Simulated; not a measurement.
# What other settings do to the phonons of BaMg2AsP (built on the sites of a database entry of BaMg2P2), part 2 of 2

Wanted: the effect of changed and faulty phonon settings on BaMg2AsP (built on the sites of a database entry of BaMg2P2).

DFT PBEsol, scalar-relativistic, plane waves, PAW.

So far. Step 2 (Zone-centre response): Before it was imposed, the acoustic sum rule was missed by 1.1e-4 eV/Å² and the charge sum rule by 0.0062 e. Small misses are needed for a sound result but don't prove that mesh and cutoff are converged. The lowest optical mode is real, 94.0 cm⁻¹.

The structure was built from a prototype and need not be the compound's stable phase.

**3. The dispersion**

Stability and thermal properties need the whole zone. Linear response on a 3×3×2 q mesh gives force constants as far as a supercell of that size would, and the tensors from the zone-centre run are typed in so that the long-range dipole term is interpolated apart.

File input.yaml:

```yaml
crystal:
  lattice:
    - [4.4029916831, -2.8862e-06, 0.0]
    - [-2.201493342, 3.8131040933, 0.0]
    - [0.0, 0.0, 7.5757839801]
  atoms:
    - { symbol: Ba, position: [0.0, 0.0, 0.0045039313] }
    - { symbol: Mg, position: [0.6666666667, 0.3333333333, 0.3723359928] }
    - { symbol: Mg, position: [0.3333333333, 0.6666666667, 0.620056038] }
    - { symbol: As, position: [0.6666666667, 0.3333333333, 0.7298987038] }
    - { symbol: P, position: [0.3333333333, 0.6666666667, 0.2732053341] }
kpoints:
  mp_grid: { grid: [6, 6, 4] }
hamiltonian:
  xc: pbesol
scf:
  occupations: { method: fixed }
output:
  eigenvalues: true
phonons:
  method: dfpt
  qmesh: [3, 3, 2]
  temperatures: { t_max: 1000, t_step: 50 }
  qpath:
    path:
      - [[0.0, 0.0, 0.0], [0.5, 0.0, 0.0], [0.33333333, 0.33333333, 0.0], [0.0, 0.0, 0.0], [0.0, 0.0, 0.5], [0.5, 0.0, 0.5], [0.33333333, 0.33333333, 0.5], [0.0, 0.0, 0.5]]
      - [[0.5, 0.0, 0.5], [0.5, 0.0, 0.0]]
      - [[0.33333333, 0.33333333, 0.5], [0.33333333, 0.33333333, 0.0]]
    npoints: 10
  non_analytic_term:
    high_frequency_dielectric_tensor: [[8.9667, 0.0, 0.0], [0.0, 8.9667, 0.0], [0.0, 0.0, 9.145]]
    born_effective_charges:
      - { species: Ba, tensor: [[2.4866, 0.0, 0.0], [0.0, 2.4866, 0.0], [0.0, 0.0, 3.2054]] }
      - { species: Mg, tensor: [[1.7915, 0.0, 0.0], [0.0, 1.7915, 0.0], [0.0, 0.0, 1.7462]] }
      - { species: Mg, tensor: [[1.7594, 0.0, 0.0], [0.0, 1.7594, 0.0], [0.0, 0.0, 1.6138]] }
      - { species: As, tensor: [[-2.9664, 0.0, 0.0], [0.0, -2.9664, 0.0], [0.0, 0.0, -3.1705]] }
      - { species: P, tensor: [[-3.0711, 0.0, 0.0], [0.0, -3.0711, 0.0], [0.0, 0.0, -3.3948]] }
    source: "zone-centre run at this cell"
```

The run is started by

```bash
> dft run input.yaml --threads 8 --pin off --max-ram 14336MiB --backend cpu --events-out ev --progress --plain --runs-dir out
```

Numbers of over 12 decimals in the logs are rounded to 6 here.

The log of the run:

```text
Warning: phonons: the dynamical matrix that this run interpolates holds no multipole term above the dipole-dipole one, and a site of this crystal is no centre of inversion, so its interpolated transverse optical and acoustic branches and sound speeds can stay off near Gamma, and the density of states and the thermodynamics with them. What a run solves at a wave vector of phonons.qpoints, Gamma apart, where the deck admits one, is free of this, and under fd what a larger phonons.supercell samples
[...]
Crystal: 5 atoms, lattice volume = 127.190 Å³
Basis set: ecut = 420 eV, 2527 PW (Γ), exchange–correlation on 60×60×108 points (8 copies of the dense FFT grid, shifted against one another)
Bands: 30, of which v1, the nominal top of the filled ones, is band 25 counted from 1 (24 counted from 0)
Symmetry: 6 space group operations
k-points: 24 of 144 (time reversal used)
[...]
SCF iter   1: F=—  HF=-15244.547348 eV  |F-HF|=—  |Δ(HF+E_count)|=         —  Δρ=3.41e-3  dr2=3.51e-2  ethr=1.77e-3  ⟨swp⟩=5.4  Hψ=2834  notcnv=0  defer=67
[...]
SCF iter  11: F=-15244.536798 eV  HF=-15244.536798 eV  |F-HF|=5.46e-12  |Δ(HF+E_count)|=  5.46e-12  Δρ=2.97e-8  dr2=2.13e-12  ethr=1.00e-12  ⟨swp⟩=15.2  Hψ=5619  notcnv=0
SCF 1 converged in 11 iterations: F = -15244.536798 eV  dr2 = 2.13e-12
[...]
NSCF: frozen V_eff on 24 k-points
[...]
DFPT response loops at q = (0, 0, 0) (fractional): preconditioner auto → Resta (q_TF=auto, 2.335 Å⁻¹)  ε∞=7.6 (no band partly filled); β = 1.00, the filter's whole step (`scf.mixing.beta` (0.50) is not read by the response loops at its default; to damp them type it under 1.00, their step now; it binds the ground state too); Broyden in place of MSR1
[...]
SCF converged after 11 iterations
Free energy (F): -15244.536798 eV
[...]
Internal energy: -15244.536798 eV  (E = F + TS)
E sigma→0 (E₀):  -15244.536798 eV
Fermi energy:    6.813379 eV
[...]
--- Band table (eV; the first three rows and the last of 24) ---
  k-point 0: bands = [... 21 lower, 5.8868, 6.7566, 6.8134, 6.8134, 8.5179, 9.1864, 9.4054, 10.1651, ... 1 higher]
  k-point 1: bands = [... 21 lower, 5.9707, 5.9707, 6.6559, 6.6559, 8.9819, 9.3898, 9.7784, 10.0204, ... 1 higher]
  k-point 2: bands = [... 21 lower, 6.1106, 6.1106, 6.4487, 6.4487, 8.9053, 9.7443, 9.9076, 9.9076, ... 1 higher]
  k-point 23: bands = [... 21 lower, 4.5923, 4.9766, 5.5125, 5.5880, 9.3960, 9.5047, 10.8013, 11.2849, ... 1 higher]
--- Phonons (Γ-DFPT): 10 representative perturbations + reference (Σ response iterations 30) ---
  ASR residual: 4.391e-5 → 0.000e0 eV/Å²; symmetrization residual: 1.392e-5 eV/Å²
  ASR residual per site (eV/Å²): 1.37e-5 2.59e-5 3.69e-5 6.13e-6 4.39e-5
[...]
--- Phonons (arbitrary-q DFPT): 6 irreducible q on the 3×3×2 mesh ---
  q = [0.0000, 0.0000, 0.0000] (star 1, of the zone-centre solve; hermiticity 2.69e-6, symmetrization 1.16e-6): -0.00 0.00 0.00 93.97 93.97 128.14 128.14 128.87 212.96 251.89 253.84 253.84 276.87 276.87 291.62
  q = [0.0000, 0.0000, -0.5000] (star 1, 10 solved perturbations in 500 linear systems a pass and spin channel, the states on 76 of 144 k-point pairs; hermiticity 9.16e-7, symmetrization 5.50e-7): 56.65 56.65 76.93 76.93 98.09 111.86 129.47 129.47 214.27 254.66 254.66 256.35 275.89 275.89 333.87
[...]
sum rule: each row above includes the acoustic sum rule's correction from the zone centre's row sums; it moved no ω² by more than (0.64 cm⁻¹)²
  mesh force constants: q→R imaginary residual 1.22e-16; ASR residual 4.391e-5 → 0.000e0 eV/Å²; symmetrization residual 7.105e-15 eV/Å²
  interpolated dispersion: 94 rows × 15 modes
  density of states and harmonic sums: on the 18×18×8 q-mesh, interpolated from the force constants of a 3×3×2 supercell (with the dipole–dipole term of supplied tensors)
  largest difference from the sums on the solved wave vectors: F 4.40e-2 eV, S 5.82e-5 and C_V 1.42e-5 eV/K
  zero-point energy: 0.168867 eV/cell   skipped modes (ω ≤ 0): 3   left out of the sums: 7.72e-5 of the cell's modes: C_V's classical limit lies that fraction below 3 k_B per atom; for a crystal, a wire or a layer, F and S can be off by more, and a phonons.interpolated_qmesh denser along its periods is the remedy for the sampling
```

Run time: 3.4 min. Hardware: 8 threads of Intel Xeon Platinum 8559C (Emerald Rapids), shared host; peak memory 1.8 GiB; 25 min of CPU time.

This step gave:

| Quantity | Value |
| --- | --- |
| sum-rule residual before enforcement | 4.39e-5 eV/Å² |
| lowest frequency on the path | 0 cm⁻¹ |
| highest frequency on the path or at a solved wavevector | 333.9 cm⁻¹ |
| mean frequency | 181.6 cm⁻¹ |
| Debye temperature (second moment) | 368 K |
| logarithmic mean frequency | 161.4 cm⁻¹ |
| lowest mode on the q mesh (acoustic modes at Γ apart) | 56.65 cm⁻¹ |
| zero-point energy per atom | 33.77 meV |
| heat capacity at 300 K | 23.19 J/(mol atoms K) |
| vibrational entropy at 300 K | 32.24 J/(mol atoms K) |

Frequencies (cm⁻¹) solved at each irreducible wavevector; negative means imaginary. Frequencies by wavevector, by row:

```csv
q in reciprocal lattice units,star,mode 1,mode 2,mode 3,mode 4,mode 13,mode 14,mode 15
0 0 0,1,0,0,0,94,276.9,276.9,291.6
0 0 -0.5,1,56.6,56.6,76.9,76.9,275.9,275.9,333.9
0 0.3333 0,6,65.8,73,96,98.7,267.1,288.7,310.1
0 0.3333 -0.5,6,69.7,74,79,93.5,267.1,287.9,316.6
0.3333 0.3333 0,2,79.1,90.3,92.6,118.8,271.4,285.7,288.6
0.3333 0.3333 -0.5,2,78.5,87.9,92.6,124.1,269.5,289.9,292.7
```

Symmetry leaves 6 wavevectors to solve. The lowest mode among them, the acoustic zeros apart, lies at q = (0, 0, -0.5) and is real, 56.6 cm⁻¹.

**4. Test: the unrelaxed cell**

The change under test: the unrelaxed cell. Away from rest the second derivatives are not those of a minimum. Against the base run the input also has a 2×2×2 q mesh, its own field response in place of the typed tensors and a cap on SCF iterations.

File input.yaml:

```yaml
crystal:
  lattice:
    - [4.40383, 0.0, 0.0]
    - [-2.20191, 3.81383, 0.0]
    - [0.0, 0.0, 7.67821]
  atoms:
    - { symbol: Ba, position: [0.0, 0.0, 0.0] }
    - { symbol: Mg, position: [0.66666667, 0.33333333, 0.37813727] }
    - { symbol: Mg, position: [0.33333333, 0.66666667, 0.62186273] }
    - { symbol: As, position: [0.66666667, 0.33333333, 0.72124853] }
    - { symbol: P, position: [0.33333333, 0.66666667, 0.27875147] }
kpoints:
  mp_grid: { grid: [6, 6, 4] }
hamiltonian:
  xc: pbesol
scf:
  occupations: { method: fixed }
  max_iter: 70
output:
  eigenvalues: true
phonons:
  method: dfpt
  dielectric: true
  rigid_motions: translations
  qmesh: [2, 2, 2]
  temperatures: { t_max: 1000, t_step: 50 }
  qpath:
    path:
      - [[0.0, 0.0, 0.0], [0.5, 0.0, 0.0], [0.33333333, 0.33333333, 0.0], [0.0, 0.0, 0.0], [0.0, 0.0, 0.5], [0.5, 0.0, 0.5], [0.33333333, 0.33333333, 0.5], [0.0, 0.0, 0.5]]
      - [[0.5, 0.0, 0.5], [0.5, 0.0, 0.0]]
      - [[0.33333333, 0.33333333, 0.5], [0.33333333, 0.33333333, 0.0]]
    npoints: 10
```

The log of the run:

```text
[...]
Crystal: 5 atoms, lattice volume = 128.959 Å³
Basis set: ecut = 420 eV, 2527 PW (Γ), exchange–correlation on 60×60×108 points (8 copies of the dense FFT grid, shifted against one another)
Bands: 30, of which v1, the nominal top of the filled ones, is band 25 counted from 1 (24 counted from 0)
Symmetry: 6 space group operations
k-points: 47 of 144 (irreducible under 2 space group operations, time reversal used)
[...]
SCF iter   1: F=—  HF=-15244.509702 eV  |F-HF|=—  |Δ(HF+E_count)|=         —  Δρ=3.37e-3  dr2=3.51e-2  ethr=1.77e-3  ⟨swp⟩=5.3  Hψ=5468  notcnv=0  defer=130
[...]
SCF iter  10: F=-15244.498289 eV  HF=-15244.498289 eV  |F-HF|=2.36e-11  |Δ(HF+E_count)|=  1.62e-10  Δρ=1.32e-7  dr2=3.00e-11  ethr=1.00e-12  ⟨swp⟩=17.0  Hψ=12178  notcnv=0
SCF 1 converged in 10 iterations: F = -15244.498289 eV  dr2 = 3.00e-11
[...]
Bands: 26, of which v1, the nominal top of the filled ones, is band 25 counted from 1 (24 counted from 0)
k-points: 165 of 600 (irreducible under 2 space group operations, time reversal used)
[...]
Eigensolver: Dense (165 Hₖ)
SCF iter   1: F=—  HF=-15244.487512 eV  |F-HF|=—  |Δ(HF+E_count)|=         —  Δρ=1.35e-4  dr2=3.79e-5  ethr=1.00e-1
[...]
SCF iter   4: F=-15244.487507 eV  HF=-15244.487507 eV  |F-HF|=5.74e-9  |Δ(HF+E_count)|=   2.27e-8  Δρ=6.69e-6  dr2=9.00e-8  ethr=1.86e-9
SCF 1 converged in 4 iterations: F = -15244.487507 eV  dr2 = 9.00e-8
[...]
SCF converged after 10 iterations
Free energy (F): -15244.498289 eV
[...]
Internal energy: -15244.498289 eV  (E = F + TS)
E sigma→0 (E₀):  -15244.498289 eV
Fermi energy:    6.685029 eV
[...]
--- Band table (eV; the first three rows and the last of 47) ---
  k-point 0: bands = [... 21 lower, 5.8572, 6.6043, 6.6850, 6.6850, 8.2878, 9.1065, 9.2060, 10.0478, ... 1 higher]
  k-point 1: bands = [... 21 lower, 5.9497, 5.9497, 6.5231, 6.5231, 8.7949, 9.1988, 9.6092, 9.9116, ... 1 higher]
  k-point 2: bands = [... 21 lower, 6.1824, 6.1824, 6.2266, 6.2266, 8.7426, 9.5687, 9.8055, 9.8055, ... 1 higher]
  k-point 46: bands = [... 21 lower, 4.8250, 5.0623, 5.6026, 5.8210, 8.6304, 9.7588, 10.4678, 10.7885, ... 1 higher]
[...]
ASR residual: 1.067e-4 → 0.000e0 eV/Å²; symmetrization residual: 1.662e-4 eV/Å²
  ASR residual per site (eV/Å²): 1.70e-5 8.81e-5 6.38e-5 1.07e-4 2.36e-5
[...]
ε∞ (high-frequency dielectric tensor):
        8.828087     0.000000    -0.000000
        0.000000     8.828087     0.000000
       -0.000000     0.000000     9.152691
  ε⁰ (static dielectric tensor: ions relaxed, cell fixed):
       15.995978     0.000000    -0.000000
        0.000000    15.995978    -0.000000
       -0.000000    -0.000000    18.665053
  ε⁰ − ε∞ (ionic part):
        7.167891     0.000000    -0.000000
        0.000000     7.167891    -0.000000
       -0.000000    -0.000000     9.512362
[...]
Born effective charges Z* (e; rows j = field, columns β = displacement):
    site 0:
         2.45168    0.00000   -0.00000
         0.00000    2.45168   -0.00000
        -0.00000    0.00000    3.35148
    site 1:
         1.78684    0.00000   -0.00000
         0.00000    1.78684    0.00000
        -0.00000    0.00000    1.63852
    site 2:
         1.76081    0.00000   -0.00000
         0.00000    1.76081    0.00000
        -0.00000    0.00000    1.58316
    site 3:
        -2.93755   -0.00000    0.00000
        -0.00000   -2.93755   -0.00000
         0.00000    0.00000   -3.13427
    site 4:
        -3.06179   -0.00000    0.00000
        -0.00000   -3.06179   -0.00000
         0.00000   -0.00000   -3.43889
  Z* charge neutrality: 6.166e-3 e pre-enforcement
[...]
optical modes at Γ without the LO–TO term, one row a degenerate level:
      ω (cm⁻¹)  modes    IR ((D/Å)²/amu)
         86.44      2             3.0871
        119.44      2             0.1818
        122.57      1             6.4914
        210.79      1             0.3043
        259.92      2            27.9618
        262.03      1             0.5748
        273.58      2             2.0159
        296.98      1            11.2777
  optical modes at Γ + LO–TO along q̂ = [1.0000, 0.0000, 0.0000]:
      ω (cm⁻¹)  modes    IR ((D/Å)²/amu)
         86.44      1             1.5436
         96.86      1             0.6607
        119.44      1             0.0909
        120.08      1             0.0734
        122.57      1             6.4914
        210.79      1             0.3043
        259.92      1            13.9809
        262.03      1             0.5748
[...]
optical modes at Γ + LO–TO along q̂ = [0.0000, 1.0000, 0.0000]:
      ω (cm⁻¹)  modes    IR ((D/Å)²/amu)
[...]
272.42      1             0.1008
        273.58      1             1.0080
        296.98      1            11.2777
        311.88      1            15.7885
  optical modes at Γ + LO–TO along q̂ = [0.0000, 0.0000, 1.0000]:
      ω (cm⁻¹)  modes    IR ((D/Å)²/amu)
         86.44      2             3.0871
        119.44      2             0.1818
        153.68      1             3.3435
        211.95      1             0.2389
        259.92      2            27.9618
        263.11      1             0.1674
        273.58      2             2.0159
        335.03      1            14.8984
--- Phonons (arbitrary-q DFPT): 4 irreducible q on the 2×2×2 mesh ---
[...]
interpolated dispersion: 94 rows × 15 modes
[...]
```

Elapsed: 1.9 min, on 8 threads; peak memory 1.9 GiB; 14 min of CPU time.

The run finished. A setting was moved off its sound value on purpose, so it serves as a test and not as the result.

The fault put into the input: phonons at the unrelaxed input cell.

**5. Test: listed wavevectors**

The change under test: listed wavevectors. Wavevectors can be solved one by one, with no interpolation. Against the base run the input also has no typed dielectric and Born tensors.

File input.yaml:

```yaml
crystal:
  lattice:
    - [4.4029916831, -2.8862e-06, 0.0]
    - [-2.201493342, 3.8131040933, 0.0]
    - [0.0, 0.0, 7.5757839801]
  atoms:
    - { symbol: Ba, position: [0.0, 0.0, 0.0045039313] }
    - { symbol: Mg, position: [0.6666666667, 0.3333333333, 0.3723359928] }
    - { symbol: Mg, position: [0.3333333333, 0.6666666667, 0.620056038] }
    - { symbol: As, position: [0.6666666667, 0.3333333333, 0.7298987038] }
    - { symbol: P, position: [0.3333333333, 0.6666666667, 0.2732053341] }
kpoints:
  mp_grid: { grid: [6, 6, 4] }
hamiltonian:
  xc: pbesol
scf:
  occupations: { method: fixed }
output:
  eigenvalues: true
phonons:
  method: dfpt
  qpoints: [[0.5, 0, 0], [0.5, 0.5, 0], [0.25, 0, 0]]
```

The log of the run:

```text
Warning: the 6x6x4 k mesh does not hold 1 of the 3 requested q, among them q = (0.25, 0, 0) of phonons.qpoints (the mesh's divisions times q: (1.5, 0, 0)), which it misses. Where each spin channel of the converged state fills one whole number of bands, its own, at every k and k + q (a gapped crystal under scf.occupations.method: fixed, without spin polarisation, is such a state), the run solves such a q all the same, [...]
[...]
Crystal: 5 atoms, lattice volume = 127.190 Å³
Basis set: ecut = 420 eV (smoothed over ±3.0 %; plane waves to 437.0 eV, density to 1747.9 eV), 2623 PW (Γ), exchange–correlation on 64×64×108 points (8 copies of the dense FFT grid, shifted against one another)
Bands: 30, of which v1, the nominal top of the filled ones, is band 25 counted from 1 (24 counted from 0)
Symmetry: 6 space group operations
k-points: 24 of 144 (time reversal used)
[...]
SCF iter   1: F=—  HF=-15244.548567 eV  |F-HF|=—  |Δ(HF+E_count)|=         —  Δρ=3.40e-3  dr2=3.52e-2  ethr=1.77e-3  ⟨swp⟩=5.5  Hψ=2843  notcnv=0  defer=67
[...]
SCF iter  11: F=-15244.536787 eV  HF=-15244.536787 eV  |F-HF|=3.64e-12  |Δ(HF+E_count)|=  3.64e-12  Δρ=4.82e-8  dr2=4.59e-12  ethr=1.00e-12  ⟨swp⟩=16.2  Hψ=6114  notcnv=0
SCF 1 converged in 11 iterations: F = -15244.536787 eV  dr2 = 4.59e-12
[...]
phonons.qpoints, q = [0.25, 0, 0]: solved on the whole k mesh, with every displacement of the atoms that it solves, because it does not carry the k mesh onto itself
[...]
SCF converged after 11 iterations
Free energy (F): -15244.536787 eV
[...]
Internal energy: -15244.536787 eV  (E = F + TS)
E sigma→0 (E₀):  -15244.536787 eV
Fermi energy:    6.813383 eV
[...]
--- Band table (eV; the first three rows and the last of 24) ---
  k-point 0: bands = [... 21 lower, 5.8868, 6.7566, 6.8134, 6.8134, 8.5179, 9.1864, 9.4054, 10.1651, ... 1 higher]
  k-point 1: bands = [... 21 lower, 5.9707, 5.9707, 6.6559, 6.6559, 8.9819, 9.3898, 9.7784, 10.0204, ... 1 higher]
  k-point 2: bands = [... 21 lower, 6.1106, 6.1106, 6.4487, 6.4487, 8.9053, 9.7443, 9.9076, 9.9076, ... 1 higher]
  k-point 23: bands = [... 21 lower, 4.5923, 4.9766, 5.5125, 5.5881, 9.3960, 9.5047, 10.8013, 11.2849, ... 1 higher]
--- Phonons (DFPT): 2 translations of the crystal for the acoustic sum rule + reference (Σ response iterations 6, closed at dr2 ≤ 1.6e-15 eV/Å²) ---
  ASR residual per site (eV/Å²): 7.48e-6 3.02e-5 1.90e-5 2.31e-5 1.42e-5
  list q = 0 in phonons.qpoints for the zone centre's modes and force constants
--- Phonons (arbitrary-q DFPT): 3 explicit q-points ---
  q = [0.5, 0, 0] (10 solved perturbations in 615 linear systems a pass and spin channel, the states on 76 of 144 k-point pairs; hermiticity 7.05e-7, symmetrization 1.17e-11): 76.19 78.11 97.10 100.25 132.67 150.41 156.20 195.50 213.63 226.36 242.66 246.50 264.25 281.56 307.04
[...]
q = [0.25, 0, 0] (15 solved perturbations on 144 of 144 k-point pairs, because it does not carry the k mesh onto itself; hermiticity 1.44e-6, symmetrization 3.63e-7): 54.82 63.03 87.70 98.73 120.40 126.27 144.30 170.01 205.49 231.90 247.02 257.94 270.19 291.11 313.83
[...]
```

The job ended after 2.2 min (8 threads; peak memory 1.8 GiB).

Numbers from this step:

| Quantity | Value |
| --- | --- |
| sum-rule residual before enforcement | 3.02e-5 eV/Å² |

Frequencies (cm⁻¹) solved at each listed wavevector; negative means imaginary. Points related by symmetry give equal rows. Frequencies by wavevector, by row:

```csv
q in reciprocal lattice units,mode 1,mode 2,mode 3,mode 4,mode 13,mode 14,mode 15
0.5 0 0,76.2,78.1,97.1,100.2,264.2,281.6,307
0.5 0.5 0,76.2,78.1,97.1,100.2,264.2,281.6,307
0.25 0 0,54.8,63,87.7,98.7,270.2,291.1,313.8
```

Solved one by one, the lowest modes are 76.2 cm⁻¹ at q = (0.5, 0, 0), 76.2 cm⁻¹ at q = (0.5, 0.5, 0) and 54.8 cm⁻¹ at q = (0.25, 0, 0).

**6. Summary of results**

| Quantity | Value |
| --- | --- |
| highest optical mode at the zone centre (no LO-TO term), base | 292 cm⁻¹ |
| lowest optical zone-centre mode, base | 94.0 cm⁻¹ |

**Reading.** With the unrelaxed cell the modes at Γ move by up to 10.1 cm⁻¹, and the result is not to be trusted. Solved one by one, the lowest modes are 76.2 cm⁻¹ at q = (0.5, 0, 0), 76.2 cm⁻¹ at q = (0.5, 0.5, 0) and 54.8 cm⁻¹ at q = (0.25, 0, 0). With the field response the log warns that the k mesh is coarse for the force constants too, so the frequencies may not be converged. The program warns that the interpolation holds no quadrupole term, so branches close to Γ can be off in this crystal. Spin-orbit coupling is left out, which can matter for the heavy elements here. The starting cell was built on a prototype and not taken from a measurement, so the phase need not exist. These are harmonic frequencies at zero temperature: anharmonic shifts, linewidths and thermal expansion are left out.

[Logs are printed without paths, hosts, clocks, repeated set-up lines and the standing remarks that a program may print on its own settings, such as how far it seeks lower states.]

[Hosts, paths, dates, database ids (printed as entryN), source tags and the programs' standing remarks are cut or masked in the printed files.]
